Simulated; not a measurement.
# H-terminated Si(111) with 1 oxygen atom in back bonds of a 2×2 cell: bands and core levels, part 4 of 4

What would XPS and angle-resolved spectra of H-terminated Si(111) with 1 oxygen atom in back bonds of a 2×2 cell look like?

DFT, PBE, plane-wave PAW, scalar-relativistic; PAW set soft_1.

So far. Step 3 (Bands by layer): The largest force component on a free atom is 0.019 eV/Å, so the atoms are at rest for these settings too.

### Step 7. Z+1 stand-in on atom 18

System of this step: Si23PH8O. The cell holds 33 atoms: 8 H, 1 O, 23 Si and 1 P. Its edges and angles: a = 7.679 Å, b = 7.679 Å, c = 24.184 Å, α = 90.0°, β = 90.0°, γ = 60.0°. It derives from Si. Regions: ad, 5 atoms (4 H and 1 O); L1, 4 atoms (4 Si); L2, 4 atoms (4 Si); L3, 4 atoms (4 Si); mid, 4 atoms (1 P and 3 Si); rest, 12 atoms (8 Si and 4 H). Vacuum lies along c.

The same swap on atom 18.

input.yaml reads:

```yaml
crystal:
  lattice:
    - [7.6791796437, 0.0, 0.0]
    - [3.8395898218, 6.6503646517, 0.0]
    - [0.0, 0.0, 24.1837769138]
  atoms:
    - { symbol: H, position: [0.0800660869, -0.1601321737, 0.7090408844] }
    - { symbol: H, position: [0.4989649552, 0.0020700896, 0.7043079909] }
    - { symbol: H, position: [-0.0039046807, 0.5246846414, 0.703867776] }
    - { symbol: H, position: [0.4792200393, 0.5246846414, 0.703867776] }
    - { symbol: O, position: [0.9082381953, 0.1835236095, 0.6646067182] }
    - { symbol: Si, position: [0.0301777458, -0.0603554916, 0.6534577348] }
    - { symbol: Si, position: [0.4958327791, 0.0083344418, 0.6422122417] }
    - { symbol: Si, position: [-0.0037594824, 0.5184498734, 0.6417724367] }
    - { symbol: Si, position: [0.485309609, 0.5184498734, 0.6417724367] }
    - { symbol: Si, position: [0.8181389082, 0.3637221835, 0.6162337799] }
    - { symbol: Si, position: [0.3291029164, 0.3417941672, 0.6101390573] }
    - { symbol: Si, position: [0.8262204654, 0.8434275488, 0.607749216] }
    - { symbol: Si, position: [0.3303519858, 0.8434275488, 0.607749216] }
    - { symbol: Si, position: [0.8373994853, 0.3252010294, 0.5168267991] }
    - { symbol: Si, position: [0.332691267, 0.3346174659, 0.5126684765] }
    - { symbol: Si, position: [0.8319898674, 0.833929207, 0.5111468338] }
    - { symbol: Si, position: [0.3340809257, 0.833929207, 0.5111468338] }
    - { symbol: P, position: [0.1660649085, 0.1677389128, 0.4797603539] }
    - { symbol: Si, position: [0.6661961786, 0.1677389128, 0.4797603539] }
    - { symbol: Si, position: [0.1664157847, 0.6671684305, 0.4794888339] }
    - { symbol: Si, position: [0.6701424349, 0.6597151303, 0.4805132281] }
    - { symbol: Si, position: [0.1666666665, 0.166666667, 0.382229501] }
    - { symbol: Si, position: [0.6666666665, 0.166666667, 0.382229501] }
    - { symbol: Si, position: [0.1666666665, 0.666666667, 0.382229501] }
    - { symbol: Si, position: [0.6666666665, 0.666666667, 0.382229501] }
    - { symbol: Si, position: [0.0, 0.0, 0.349821288] }
    - { symbol: Si, position: [0.5, 0.0, 0.349821288] }
    - { symbol: Si, position: [0.0, 0.5, 0.349821288] }
    - { symbol: Si, position: [0.5, 0.5, 0.349821288] }
    - { symbol: H, position: [0.0, 0.0, 0.289450239] }
    - { symbol: H, position: [0.5, 0.0, 0.289450239] }
    - { symbol: H, position: [0.0, 0.5, 0.289450239] }
    - { symbol: H, position: [0.5, 0.5, 0.289450239] }
kpoints:
  mp_grid: { grid: [3, 3, 1] }
scf:
  occupations: { method: fermi_dirac, width: 0.02 }
  n_extra_bands: 25
hamiltonian:
  xc: pbe
  pseudopotentials: { kind: paw, paw: { folder: soft_1 } }
output:
  forces: true
  write_potential: true
  volumetric_format: []
efield:
  axis: 3
  dipole_correction: true
```

Started as:

```sh
$ dft run input.yaml --threads 4 --pin off --max-ram 11264MiB --backend cpu --events-out ev --progress --plain --runs-dir out
```

Numbers of over 12 decimals in the logs are rounded to 6 here.

Log:

```text
[...]
Crystal: 33 atoms, lattice volume = 1235.050 Å³
Basis set: ecut = 420 eV, 24063 PW (Γ), exchange–correlation on 108×108×324 points (8 copies of the dense FFT grid, shifted against one another)
Bands: 81, of which v1, the nominal top of the filled ones, is band 56 counted from 1 (55 counted from 0)
Symmetry: 1 space group operations
[...]
k-point 1: bands = [... 52 lower, -1.4898, -1.0091, -0.5336, 0.6887, 1.0920, 1.3812, 1.5482, 1.6099, ... 21 higher]
  k-point 2: bands = [... 52 lower, -1.5169, -1.3136, -0.9811, 0.7134, 1.2851, 1.4788, 1.5350, 1.7091, ... 21 higher]
  k-point 4: bands = [... 52 lower, -1.6814, -1.6029, -1.1650, 1.4337, 1.7057, 1.8604, 2.0746, 2.1538, ... 21 higher]
[key lines of the parts left out:]
SCF converged after 14 iterations
Free energy (F): -16072.693636 eV
Fermi energy:    0.706746 eV
Dipole field:    D = -0.014742 V/Å  (p = -0.100619 e·Å, saw-weighted, corrected)
Work function:   Φ+ = 3.8946 eV   Φ− = 3.5380 eV
```

The job ended after 11 s (4 threads of AMD EPYC 9B45 (Zen 5), shared host; peak memory 2.3 GiB).

Numbers from this step:

- free energy: -16072.6936 eV
- energy at zero smearing: -16072.6839 eV
- smearing term TS: 0.01956 eV
- Fermi energy: 0.7067 eV
- symmetry operations: 1

### Step 8. Shifts from the Z+1 runs

An atom with a screened core hole acts like the next element, so the difference of two such total energies is the shift between the two sites; positive is more bound. Shifts count from the last listed atom of each element.

| atom | region | replaced by | shell meant | free energy (eV) | shift (eV) |
| --- | --- | --- | --- | --- | --- |
| Si6 | layer 1 | P | 2p | -16071.854 | +0.84 |
| Si9 | layer 1 | P | 2p | -16072.773 | -0.08 |
| Si10 | layer 2 | P | 2p | -16072.012 | +0.68 |
| Si18 | middle | P | 2p | -16072.694 | +0.00 |

The stand-in's nearest image is 7.7 Å away. The method gives no absolute levels and the same shift for every shell of an atom.

### Step 9. Results

```
ionisation potential                                            : 5.01 eV (upper face; lower face 4.73 eV)
electron affinity (Kohn–Sham)                                   : 3.90 eV (slab's lowest empty level against the upper vacuum)
Si core shifts among the listed atoms, from the last listed one : -0.08 to +0.84 eV
```

What this shows: The valence top of H-terminated Si(111) with 1 oxygen atom in back bonds of a 2×2 cell lies 5.01 eV (upper face; lower face 4.73 eV) below the vacuum and the lowest empty level 3.90 eV below the vacuum of the upper face. Only the strongest levels a point were stored, too few to count surface states. The upper face's value lies 0.28 eV above that of the hydrogen-covered lower face; the difference is the dipole step of the groups. Core shifts by the Z+1 route: Si -0.08 to +0.84 eV. Among the sites run, the most bound Si 2p level is that of Si6 (layer 1), bonded to 2 Si, 1 O and 1 H; the least bound, 0.92 eV shallower, that of Si9 (layer 1), bonded to 3 Si and 1 H. That is the order that electronegative neighbours give as a rule, though screening of the hole enters too. With the next element in place the extra electron enters the lowest empty band of the cell, and its attraction to the stand-in enters the order. At 21.2 eV the valence spectrum has its highest listed peaks within 10.8 eV at 2.7 eV (mixed, H 1s leading), 4.7 eV (O 2p) and 8.0 eV (mixed, O 2p leading). At 1486.7 eV the valence spectrum has its highest listed peaks within 13 eV at 2.5 eV (Si 3p), 3.6 eV (Si 3p), 6.4 eV (Si 3s) and 9.3 eV (Si 3s). The shell named is the one with most of the intensity, cross sections included, not always the one with most states there. In the main run, from 1486.7 eV towards hard X-rays the Si 3s share grows by 23 points, as its cross section falls more slowly with photon energy than those of the shells it gains on. The spectra rest on a 3×3×1 mesh, so closely spaced maxima can be ripples of the mesh. The slab's own atoms span 7.3 Å, so bulk bands appear as a few quantum-well levels, and states of the two faces can mix. The affinity uses the Kohn–Sham gap, which is too small, so the true affinity is lower and the true ionisation potential usually higher.

[Logs are printed without paths, hosts, clocks, repeated set-up lines and the standing remarks that a program may print on its own settings, such as how far it seeks lower states.]

[Hosts, paths, dates, database ids (printed as entryN), source tags and the programs' standing remarks are cut or masked in the printed files.]

[Maps of the electrostatic potential energy from the program leave out the sawtooth potential of an applied field or a dipole correction, so their vacuum need not be flat; work functions include it.]
